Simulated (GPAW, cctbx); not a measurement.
# By hand: from a DFT structure factor to an extinction distance in KMnF3

KMnF3, Pm-3m (no. 221), a = 4.2431 Å, b = 4.2431 Å, c = 4.2431 Å, α = 90.00°, β = 90.00°, γ = 90.00°.

```
atom  mult.    x    y    z
 Mn1      1  1/2  1/2  1/2
  K1      1    0    0    0
  F1      3    0  1/2  1/2
```

The structure was built from the perovskite structure type, with a starting volume within about 10 % of a database entry's, and then relaxed; it need not be the stable form.

A DFT run (GPAW, PBE, 550 eV, 5×5×5 k-points, Fermi–Dirac width 0.05 eV, spin-polarised) gives the static X-ray structure factor of 010 as 14.001 e for the conventional cell; superposed free atoms give 13.768 e. **Problem.** Find the Fourier component V of the crystal potential and the two-beam extinction distance at 120 kV in both cases.

## 1. Geometry

The cell volume is Ω = 76.39 Å³ and d(010) = 4.2431 Å, so g = 1/d = 0.2357 Å⁻¹.

## 2. The nuclei

Electrons feel nuclei as well as electrons, so the nuclear charges are summed with the same phases.

Phase sums Σ exp(2πi h·x), turned so that the total is real and positive: Mn +1.000, K -1.000, F +1.000. Then F_Z = 25 × (+1.000) + 19 × (-1.000) + 9 × (+1.000) = 15.00 e. The electron term has the same sign for this reflection.

## 3. Mott–Bethe

Poisson's equation, term by term, gives V = (e/4πε₀)(F_Z − F)/(πΩg²), with e/4πε₀ = 14.3996 V Å.

The prefactor is 14.3996 × 4.2431²/(π × 76.39) = 1.08021 V per electron. Free atoms: (15.00 − 13.768) × 1.08021 = 1.331 V. Crystal: (15.00 − 14.001) × 1.08021 = 1.079 V. F changes by +1.69 % and V by -18.9 %: the same 0.23 e is measured against F_Z − F = 1.2 e in place of F = 13.8 e.

## 4. Extinction distance

In the two-beam case ξ = 1/(λU) with U = 2γm₀eV/h², that is ξ = 150.41 V Å²/(γλV).

At 120 kV, λ = 0.03349 Å and γ = 1.2348. Free atoms: ξ = 2733 Å. Crystal: ξ = 3370 Å. The thickness fringes go as sin²(πt/ξ), so the two patterns slip by a quarter of a period when t|1/ξ₁ − 1/ξ₀| = 1/4, at t ≈ 361 nm. Thermal motion, absorption and many-beam coupling, left out here, change a real pattern.

## 5. Answer

V(010) is 1.08 V against 1.33 V, and ξ is 3370 against 2733 Å. Limits: static atoms, two beams; a ferromagnetic start is the only order tried, and the real ground state may be antiferromagnetic or insulating; no Hubbard U on Mn.

What the underlying runs cost (KMnF3), on shared hosts:

| program | run | level | atoms | k-mesh | cutoff | hardware | wall time |
| --- | --- | --- | --- | --- | --- | --- | --- |
| GPAW | relaxation | PBE, spin-polarised | 5 | 3×3×3 | 900 eV | 4 MPI ranks of Intel Xeon Platinum 8488C (Sapphire Rapids) | 50 s |
| GPAW | SCF and density | PBE, spin-polarised | 5 | 5×5×5 | 550 eV | 4 MPI ranks of Intel Xeon Platinum 8488C (Sapphire Rapids) | 13 s |
| cctbx | structure factors | – | – | – | – | 1 thread of Intel Xeon Platinum 8488C (Sapphire Rapids) | 0.37 s |

Each time is that of one step. Some steps read the files of earlier runs, which need not all be listed here.

[Outputs are excerpts: Python notices, other lines and further rows are left out; steps that failed or that the build refused (PBEsol, TPSS) are not shown.]

[Logs are printed without paths, hosts, clocks, repeated set-up lines and the standing remarks that a program may print on its own settings, such as how far it seeks lower states.]
